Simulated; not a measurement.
# Stack of F-SiC-H chair under Ta2NF2 MXene, upper layer turned by 180° in a perpendicular field

Wanted: the out-of-plane response of the stack of F-SiC-H chair under Ta2NF2 MXene, upper layer turned by 180°. A positive field points along +c.

Program: an electronic-structure code. Level of theory: plane-wave DFT, PBE-D3(BJ), built-in PAW. Results are calculated unless marked as measured.

Report form: the programs' logs are mostly left out.

## (1) Set-up

The cell holds 9 atoms: 1 H, 1 C, 1 Si, 3 F, 2 Ta and 1 N. Cell: a = 3.120 Å, b = 3.120 Å, c = 52.354 Å, α = 90.0°, β = 90.0°, γ = 120.0°. Regions: layer 1: F-SiC-H chair, 4 atoms (1 H, 1 C, 1 Si and 1 F); layer 2: Ta2NF2 MXene, 5 atoms (2 F, 2 Ta and 1 N). Vacuum lies along c.

## (2) Relaxing the slab

The starting cell is a guess, so the in-plane lattice and the atoms are relaxed first, with the slab cut off from its images along the normal.

The input, input.yaml:

```yaml
crystal:
  lattice:
    - [3.12004, 0.0, 0.0]
    - [-1.56002, 2.7020339008, 0.0]
    - [0.0, 0.0, 52.3535730258]
  atoms:
    - { symbol: H, position: [0.6666666667, 0.3333333333, 0.3982536204] }
    - { symbol: C, position: [0.6666666667, 0.3333333333, 0.418691576] }
    - { symbol: Si, position: [0.3333333333, 0.6666666667, 0.4305977994] }
    - { symbol: F, position: [0.3333333333, 0.6666666667, 0.4626872997] }
    - { symbol: F, position: [0.0, 0.0, 0.514259711] }
    - { symbol: Ta, position: [0.6666666667, 0.3333333333, 0.5342279111], spin: 1.0 }
    - { symbol: "N", position: [0.3333333333, 0.6666666667, 0.5580030453] }
    - { symbol: Ta, position: [0.0, 0.0, 0.5817781795], spin: 1.0 }
    - { symbol: F, position: [0.6666666667, 0.3333333333, 0.6017463796] }
  periodic: [true, true, false]
magnetization:
  spin_polarized: true
kpoints:
  mp_grid: { grid: [12, 12, 1] }
hamiltonian:
  xc: pbe
  dispersion: d3bj
scf:
  occupations: { method: fermi_dirac, width: 0.05 }
  convergence: { dr2_threshold: 1.0e-09 }
relax:
  f_tol: 0.004
  max_steps: 90
  cell: {}
output:
  write_potential: true
  write_density: true
  volumetric_format: npy
```

Launch:

```sh
dft run input.yaml --threads 4 --pin off --max-ram 6144MiB --backend cpu --events-out ev --progress --plain --runs-dir out
```

The job ended after 4.9 min (4 threads of Intel Xeon Platinum 8488C (Sapphire Rapids), shared host; peak memory 1.4 GiB; 19 min of CPU time).

Step by step:

```csv
step,energy less that of the first step (eV),largest force component (eV/Å),volume (Å³)
1,0.0000,5.6966,441.36
2,-1.8765,2.6940,445.58
3,-1.6215,4.9915,453.94
4,-2.1737,0.8346,458.04
5,-2.1739,0.8274,458.05
6,-2.2033,0.2846,465.56
7,-2.2052,0.0549,467.19
8,-2.2054,0.0172,467.31
9,-2.2055,0.0015,467.21
10*,-2.2363,0.0023,467.21
11,-2.2359,0.0083,468.78
12,-2.2357,0.0012,469.05
13*,-2.2371,0.0010,469.05
```

Relaxation steps marked * repeat the geometry before them on a plane-wave basis chosen anew for their cell, so energy and pressure can jump there. Relaxation step 3 was tried and not accepted.

Forces are held to the 6 operations that the run works with; a distortion that breaks them can't arise in this run.

```csv
cell as run,before,after,change
a (Å),3.120,3.216,+3.1 %
b (Å),3.120,3.216,+3.1 %
```

The atoms that moved most (Å, along periodic axes as changes of fractional coordinates times the final cell, across vacuum about the mean position):

```csv
atom,dx,dy,dz,length
Ta8,0.000,0.000,-0.423,0.423
C2,0.000,0.000,0.310,0.310
H1,0.000,0.000,0.270,0.270
F5,0.000,0.000,-0.253,0.253
Si3,0.000,0.000,0.215,0.215
N7,0.000,0.000,-0.189,0.189
F4,0.000,0.000,0.140,0.140
F9,0.000,0.000,-0.102,0.102
```

Final coordinates:

```cif
data_structure
_symmetry_space_group_name_H-M 'P 1'
_symmetry_Int_Tables_number 1
_cell_length_a 3.2164
_cell_length_b 3.2164
_cell_length_c 52.3536
_cell_angle_alpha 90.000
_cell_angle_beta 90.000
_cell_angle_gamma 120.000
_cell_volume 469.05
loop_
_atom_site_label
_atom_site_type_symbol
_atom_site_fract_x
_atom_site_fract_y
_atom_site_fract_z
_atom_site_occupancy
H1 H 0.66667 0.33333 0.40341 1
C2 C 0.66667 0.33333 0.42461 1
Si3 Si 0.33333 0.66667 0.43470 1
F4 F 0.33333 0.66667 0.46536 1
F5 F 0.00000 0.00000 0.50942 1
Ta6 Ta 0.66667 0.33333 0.53487 1
N7 N 0.33333 0.66667 0.55439 1
Ta8 Ta 0.00000 0.00000 0.57369 1
F9 F 0.66667 0.33333 0.59979 1
```

Numbers from this step:

- energy at zero smearing: -23581.2009 eV

The lattice constant a goes from 3.120 to 3.216 Å.

## (3) Atoms held, field 0, start network

A sawtooth potential applies the field, turning back in the middle of the vacuum. With the dipole correction the typed value is the field outside the slab. The induced dipole is small, so the SCF threshold is tight.

The cell differs from the one that the last finished run ended in (c 52.354 → 28.281 Å).

The input, input.yaml:

```yaml
crystal:
  lattice:
    - [3.2163925428, 0.0, 0.0]
    - [-1.6081962714, 2.7854776506, 0.0]
    - [0.0, 0.0, 28.2813214441]
  atoms:
    - { symbol: H, position: [0.6666666667, 0.3333333333, 0.3182312403] }
    - { symbol: C, position: [0.6666666667, 0.3333333333, 0.357479549] }
    - { symbol: Si, position: [0.3333333333, 0.6666666667, 0.3761601081] }
    - { symbol: F, position: [0.3333333333, 0.6666666667, 0.4329147305] }
    - { symbol: F, position: [0.0, 0.0, 0.5144770706] }
    - { symbol: Ta, position: [0.6666666667, 0.3333333333, 0.5615877397] }
    - { symbol: "N", position: [0.3333333333, 0.6666666667, 0.5977335622] }
    - { symbol: Ta, position: [0.0, 0.0, 0.63345557] }
    - { symbol: F, position: [0.6666666667, 0.3333333333, 0.6817687597] }
kpoints:
  mp_grid: { grid: [18, 18, 1] }
  band_path:
    path: [[0, 0, 0], [0.5, 0, 0], [0.33333333, 0.33333333, 0], [0, 0, 0]]
    npoints: 16
hamiltonian:
  xc: pbe
  dispersion: d3bj
scf:
  occupations: { method: fermi_dirac, width: 0.05 }
  convergence: { dr2_threshold: 1.0e-10 }
efield:
  axis: 3
  dipole_correction: true
  ramp_position: 0.97
  ramp_width: 0.06
  amplitude: 0
output:
  dos: { projected: true, e_range: [-6, 5] }
  bader: true
  write_potential: true
  write_density: true
  volumetric_format: npy
  elf: true
```

Elapsed: 47 s, on 4 threads; peak memory 0.86 GiB; 3.1 min of CPU time.

Numbers from this step:

```
energy at zero smearing        : -23581.1951 eV
work function, upper face      : 3.438 eV
work function, lower face      : 1.583 eV
dipole along the normal        : -0.09183 e·Å
step between the vacuum levels : 1.855 eV
```

Running mean over a fixed 2.5 Å (it still follows the layers) of the planar mean; the ramp of the sawtooth is left out. The electron's electrostatic potential energy less the Fermi level by z:

```csv
z (Å),electron's electrostatic potential energy less the Fermi level (eV)
4,1.56
5,1.52
6,1.43
7,1.19
8,0.148
9,-3.96
10,-9.98
11,-10.2
12,-3.71
13,0.0116
14,-1.77
15,-9.68
16,-14.2
17,-16.4
18,-13.6
19,-8.08
20,-0.732
21,3.04
22,3.43
23,3.44
24,3.44
25,3.44
```

The density of states has structure finer than the step of the table below, so its rows give means over 0.2 eV, whole bins alone (the curve runs from -6 to 1.64 eV). Peaks (eV: height): -0.57: 4.19, 0.40: 6.13, 0.56: 8.61, 0.89: 4.51, 1.33: 10.6, 1.39: 9.38, 1.53: 10.7.

Density of states against energy, zero at the Fermi level; means over each step:

```csv
energy (eV),density of states (states/eV a cell)
-5.8,1.03
-5.6,1.14
-5.4,1.59
-5.2,1.06
-5.0,0.857
-4.8,0.719
-4.6,0.625
-4.4,0.624
-4.2,1.29
-4.0,1.02
-3.8,1.08
-3.6,1.22
-3.4,1.47
-3.2,1.88
-3.0,1.04
-2.8,0.662
-2.6,0.451
-2.4,0.549
-2.2,1.05
-2.0,1.91
-1.8,1.30
-1.6,1.10
-1.4,0.874
-1.2,0.804
-1.0,0.832
-0.8,0.790
-0.6,2.57
-0.4,1.53
-0.2,1.35
0.0,1.82
0.2,2.05
0.4,4.47
0.6,4.21
0.8,2.62
1.0,3.23
1.2,4.11
1.4,7.91
```

Projected DOS per atom over height of the atomic layer and energy from the Fermi level. Layers: H C Si F F Ta N Ta F from below.

Values in states/eV, 22 rows by 9 columns, each cell a mean:
```
0.16 0.27 0.87 0.06 0.23 2.64 0.23 2.68 0.23
0.07 0.21 0.58 0.04 0.10 1.00 0.12 1.04 0.11
0.10 0.22 0.53 0.03 0.08 0.64 0.12 0.70 0.08
0.09 0.16 0.35 0.02 0.10 1.34 0.34 1.39 0.11
0.08 0.06 0.07 0.01 0.03 0.63 0.14 0.63 0.04
0.00 0.00 0.00 0.00 0.04 0.58 0.09 0.60 0.04
0.00 0.00 0.00 0.00 0.05 0.84 0.11 0.85 0.06
0.00 0.00 0.00 0.00 0.03 0.34 0.04 0.34 0.03
0.00 0.00 0.00 0.00 0.03 0.37 0.03 0.37 0.03
0.00 0.00 0.00 0.00 0.04 0.51 0.03 0.51 0.04
0.00 0.00 0.00 0.00 0.05 0.76 0.03 0.76 0.05
0.00 0.00 0.00 0.00 0.01 0.28 0.01 0.28 0.01
0.00 0.00 0.00 0.00 0.02 0.25 0.02 0.25 0.02
0.00 0.00 0.00 0.00 0.06 0.50 0.04 0.50 0.06
0.00 0.00 0.00 0.00 0.09 0.68 0.05 0.68 0.09
0.00 0.00 0.00 0.00 0.06 0.48 0.02 0.48 0.06
0.00 0.14 0.02 0.01 0.05 0.43 0.01 0.42 0.04
0.00 0.46 0.08 0.03 0.01 0.04 0.00 0.04 0.00
0.00 0.53 0.12 0.05 0.00 0.00 0.00 0.00 0.00
0.00 0.69 0.19 0.11 0.00 0.00 0.00 0.00 0.00
0.00 0.89 0.28 0.20 0.00 0.00 0.00 0.00 0.00
0.00 0.60 0.19 0.20 0.00 0.00 0.00 0.00 0.00
```
Columns: height of the atomic layer (Å) from 9 to 19.3 (not evenly spaced); rows upwards: energy from the Fermi level (eV) from -5.96 to 1.6.

The electronic bands at the labelled points (eV, zero at the Fermi level):

```csv
point,band 28,band 29,band 30,band 31,band 32,band 33,band 34,band 35
Γ,-4.13,-2.50,-2.50,-0.73,-0.14,-0.06,0.57,0.74
halfway,-4.86,-3.59,-1.30,-0.73,0.54,0.92,1.24,1.32
M,-5.38,-4.32,0.19,0.41,0.47,1.13,1.51,2.19
halfway,-6.31,-3.52,-0.69,-0.40,1.51,1.75,1.89,2.22
K,-6.57,-1.79,-1.74,-1.69,1.93,1.98,2.00,2.60
halfway,-5.51,-3.22,-2.17,0.22,0.78,1.22,1.38,1.54
Γ,-4.13,-2.50,-2.50,-0.73,-0.14,-0.06,0.57,0.74
```

Electrostatic potential energy in the ca plane at fractional y = 0.333, with atoms of H and C and Ta and F within 0.2 Å of it. With pseudopotentials it is smooth inside the atoms' cores, unlike the true potential.

Ten even steps from '0' (-49 eV) to '9' (7 eV), each cell a mean:
```
99987788999999999875335788888889999999999999
86661158999999999862001688887324999999999999
82230038999999999850000589996102899999999999
97762268999999999862002688888425999999999999
99988788999999999976446788788889999999999999
99998877899999999988778887667899999999999999
99998777899999999998888876567899999999999999
99998878899999999988778887667899999999999999
```
Columns run along c (16.0 Å, from fractional 0.30 to 0.86 of the cell; values clipped at the 3rd and 97th percentile), rows up along a (3.2 Å). Atoms in or near the plane, at fractional coordinates: H at (0.32, 0.67), C at (0.36, 0.67), Ta at (0.56, 0.67), F at (0.68, 0.67).

ELF in the ca plane at fractional y = 0.333, with atoms of H and C and Ta and F within 0.2 Å of it. It is the smooth field of the valence electrons, not physical close to the nuclei.

Ten even steps from '0' (0.00 × 1e-1) to '9' (9.96 × 1e-1), each cell a mean:
```
66667886101100001113552232102566420000000000
99975576200000000136556333115778741000000000
99982166200000000157226433126657741000000000
99975676200000000036655333115778631000000000
56557885101210001112442232102465410000000000
01135663124530013321113432221111000000000000
00013442135630024431124532332000000000000000
01135764124420013321112432221111100000000000
```
Columns run along c (16.0 Å, from fractional 0.30 to 0.86 of the cell), rows up along a (3.2 Å). Atoms in or near the plane, at fractional coordinates: H at (0.32, 0.67), C at (0.36, 0.67), Ta at (0.56, 0.67), F at (0.68, 0.67).

Valence density in the ca plane at fractional y = 0.333, with atoms of H and C and Ta and F within 0.2 Å of it. It is the smooth field of the valence electrons, not physical close to the nuclei.

Ten steps, logarithmic in the rise over the least value, from '0' (0.00 × 1e0 e/Å³) to '9' (8.57 × 1e0 e/Å³), each cell a mean:
```
00000000000000123445421111000012356654333235
00000000000001245566531000000012578874322368
00000000000001366666531000000013688875322379
00000000000001245566531000000012578864322358
00000000000000122344421111000012356644333234
00000000000000001233322222100122223344444322
00000000000000001123222232100233222344455431
00000000000000001233322222100122223344444322
```
Columns run along c (16.0 Å, from fractional 0.12 to 0.69 of the cell), rows up along a (3.2 Å). Atoms in or near the plane, at fractional coordinates: H at (0.32, 0.67), C at (0.36, 0.67), Ta at (0.56, 0.67), F at (0.68, 0.67).

The work function of the upper face is 3.44 eV.

## (4) Single point, field 0.03 V/Å

Edit input.yaml of step 3 so:

```diff
@@ -31,6 +31,4 @@
   ramp_width: 0.06
-  amplitude: 0
+  amplitude: 0.03
 output:
-  dos: { projected: true, e_range: [-6, 5] }
-  bader: true
   write_potential: true
@@ -38,2 +36 @@
   volumetric_format: npy
-  elf: true
```

It took 26 s on 4 threads; peak memory 0.85 GiB.

The dipole is -0.0699 e·Å, 0.0220 e·Å from its value without field.

## (5) Single point, field -0.03 V/Å

Edit input.yaml of step 4 so:

```diff
@@ -31,3 +31,3 @@
   ramp_width: 0.06
-  amplitude: 0.03
+  amplitude: -0.03
 output:
```

Run time: 26 s. Hardware: 4 threads; peak memory 0.85 GiB; 99 s of CPU time.

The dipole is -0.114 e·Å, -0.0217 e·Å from its value without field.

## (6) Atoms held, field 0.15 V/Å

Edit input.yaml of step 5 so:

```diff
@@ -29,5 +29,5 @@
   dipole_correction: true
-  ramp_position: 0.97
-  ramp_width: 0.06
-  amplitude: -0.03
+  ramp_position: 0.9388
+  ramp_width: 0.1315
+  amplitude: 0.15
 output:
```

It took 24 s on 4 threads; peak memory 0.86 GiB; 95 s of CPU time.

The dipole is 0.0189 e·Å, 0.111 e·Å from its value without field.

## (7) Single point, field 0.25 V/Å

Edit input.yaml of step 6 so:

```diff
@@ -31,3 +31,3 @@
   ramp_width: 0.1315
-  amplitude: 0.15
+  amplitude: 0.25
 output:
```

It took 29 s on 4 threads; peak memory 0.86 GiB.

The dipole is 0.0955 e·Å, 0.187 e·Å from its value without field.

## (8) Atoms held, field -0.25 V/Å

Edit input.yaml of step 7 so:

```diff
@@ -31,4 +31,6 @@
   ramp_width: 0.1315
-  amplitude: 0.25
+  amplitude: -0.25
 output:
+  dos: { projected: true, e_range: [-6, 5] }
+  bader: true
   write_potential: true
@@ -36 +38,2 @@
   volumetric_format: npy
+  elf: true
```

The job ended after 53 s (4 threads; peak memory 0.85 GiB; 3.4 min of CPU time).

The dipole is -0.265 e·Å, -0.173 e·Å from its value without field.

## (9) Response, atoms held

This step: plane-wave DFT, PBE-D3(BJ), built-in PAW; response to a field along the normal, atoms held.

The dipoles give the slope, and the difference of two potentials shows where the field is screened.

Numbers from this step:

| Quantity | Value |
| --- | --- |
| equivalent conductor thickness p/(ε₀AE) | 14.71 Å |
| distance between the outer atoms | 10.28 Å |

The dipole of the cell by applied field:

```csv
applied field (V/Å),dipole of the cell (e·Å)
-0.250,-0.265
-0.030,-0.114
0.000,-0.0918
0.030,-0.0699
0.150,0.0189
0.250,0.0955
```

Local field over the applied field, running mean. From the potentials at -0.03 and 0.03 V/Å; running mean over 2.5 Å. The local field over applied field by z:

```csv
z (Å),local field over applied field
4.5,0.783
5.0,0.688
5.5,0.569
6.0,0.431
6.5,0.283
7.0,0.138
7.5,0.0123
8.0,-0.0708
8.5,-0.110
9.0,-0.114
9.5,-0.0905
10.0,-0.0663
10.5,-0.0541
11.0,-0.0539
11.5,-0.0651
12.0,-0.0903
12.5,-0.110
13.0,-0.119
13.5,-0.119
14.0,-0.106
14.5,-0.0845
15.0,-0.0588
15.5,-0.0386
16.0,-0.0261
16.5,-0.0139
17.0,0.0129
17.5,0.0490
18.0,0.102
18.5,0.192
19.0,0.323
19.5,0.479
20.0,0.640
20.5,0.788
21.0,0.899
21.5,0.963
22.0,0.987
22.5,0.996
23.0,0.999
23.5,1.00
24.0,1.00
```

Electrons, planar mean, per unit field. Table of induced electron density by z:

```csv
z (Å),induced electron density (e/Å³ per V/Å)
4.5,8.6e-4
5.0,0.00118
5.5,0.00152
6.0,0.00177
6.5,0.00185
7.0,0.00172
7.5,0.00145
8.0,9.6e-4
8.5,-1.7e-6
9.0,-9.2e-4
9.5,-3.7e-4
10.0,-5.6e-4
10.5,2.0e-4
11.0,5.5e-4
11.5,-1.8e-4
12.0,2.7e-4
12.5,4.0e-4
13.0,4.4e-4
13.5,-1.5e-4
14.0,-6.2e-4
14.5,-4.5e-4
15.0,-2.1e-4
15.5,1.2e-4
16.0,-2.1e-4
16.5,9.9e-6
17.0,-2.5e-4
17.5,-4.1e-4
18.0,-0.00120
18.5,-2.5e-4
19.0,-0.00209
19.5,-0.00200
20.0,-0.00297
20.5,-0.00136
21.0,-4.8e-4
21.5,-1.6e-4
22.0,-5.8e-5
22.5,-2.2e-5
23.0,-8.3e-6
23.5,-3.3e-6
24.0,-1.3e-6
```

By hand: between -0.03 and 0.03 V/Å the dipole changes by 0.04369 e·Å, a slope of 0.7282 e·Å²/V. A perfect conductor of thickness t has p = ε₀AEt, so t = 180.95 × 0.7282 / 8.959 = 14.71 Å (e/ε₀ = 180.95 V·Å, A in Å²).

The induced dipole is that of a conductor 14.71 Å thick.

## (10) Field on, atoms free, field 0.1 V/Å

This step: plane-wave DFT, PBE-D3(BJ), built-in PAW.

Now the atoms may follow the field. A weak field makes forces of meV/Å to tens of meV/Å, so the force tolerance is set well below the usual one.

Edit input.yaml of step 8 so:

```diff
@@ -16,6 +16,3 @@
 kpoints:
-  mp_grid: { grid: [18, 18, 1] }
-  band_path:
-    path: [[0, 0, 0], [0.5, 0, 0], [0.33333333, 0.33333333, 0], [0, 0, 0]]
-    npoints: 16
+  mp_grid: { grid: [12, 12, 1] }
 hamiltonian:
@@ -31,6 +28,7 @@
   ramp_width: 0.1315
-  amplitude: -0.25
+  amplitude: 0.1
+relax:
+  f_tol: 0.001
+  max_steps: 60
 output:
-  dos: { projected: true, e_range: [-6, 5] }
-  bader: true
   write_potential: true
@@ -38,2 +36 @@
   volumetric_format: npy
-  elf: true
```

Elapsed: 30 s, on 4 threads; peak memory 0.7 GiB.

Hardly anything moved in the relaxation; the energy changed by under 0.2 meV an atom.

Numbers from this step:

```
energy at zero smearing : -23581.1964 eV
dipole along the normal : -0.01735 e·Å
```

The relaxation took 6 steps and lowered the energy by 8.3e-5 eV; the largest force on the free atoms ends at 3.2e-4 eV/Å.

The dipole is -0.0174 e·Å, 0.0745 e·Å from its value without field.

## (11) Relaxing in the field, field -0.1 V/Å

The opposite sign, again from the field-free geometry; the difference of the two cancels what relaxes without a field.

Edit input.yaml of step 10 so:

```diff
@@ -28,3 +28,3 @@
   ramp_width: 0.1315
-  amplitude: 0.1
+  amplitude: -0.1
 relax:
```

Elapsed: 26 s, on 4 threads; peak memory 0.69 GiB; 98 s of CPU time.

Hardly anything moved in the relaxation; the energy changed by under 0.2 meV an atom.

Numbers from this step:

* energy at zero smearing: -23581.2152 eV
* dipole along the normal: -0.1663 e·Å

The relaxation took 5 steps and lowered the energy by 8.1e-5 eV; the largest force on the free atoms ends at 8.7e-4 eV/Å.

The dipole is -0.166 e·Å, -0.0744 e·Å from its value without field.

(Continued in part 2 of 2.)

[Logs are printed without paths, hosts, clocks, repeated set-up lines and the standing remarks that a program may print on its own settings, such as how far it seeks lower states.]

[Hosts, paths, dates, database ids (printed as entryN), source tags and the programs' standing remarks are cut or masked in the printed files.]

[Maps of the electrostatic potential energy from the program leave out the sawtooth potential of an applied field or a dipole correction, so their vacuum need not be flat; planar profiles and work functions include it.]

[The density of states shown here was stored with 400 of the rows of the run's finer table, so its peaks can read low, often by over a quarter, or be missed, and its means over a window can be off by a tenth or more.]
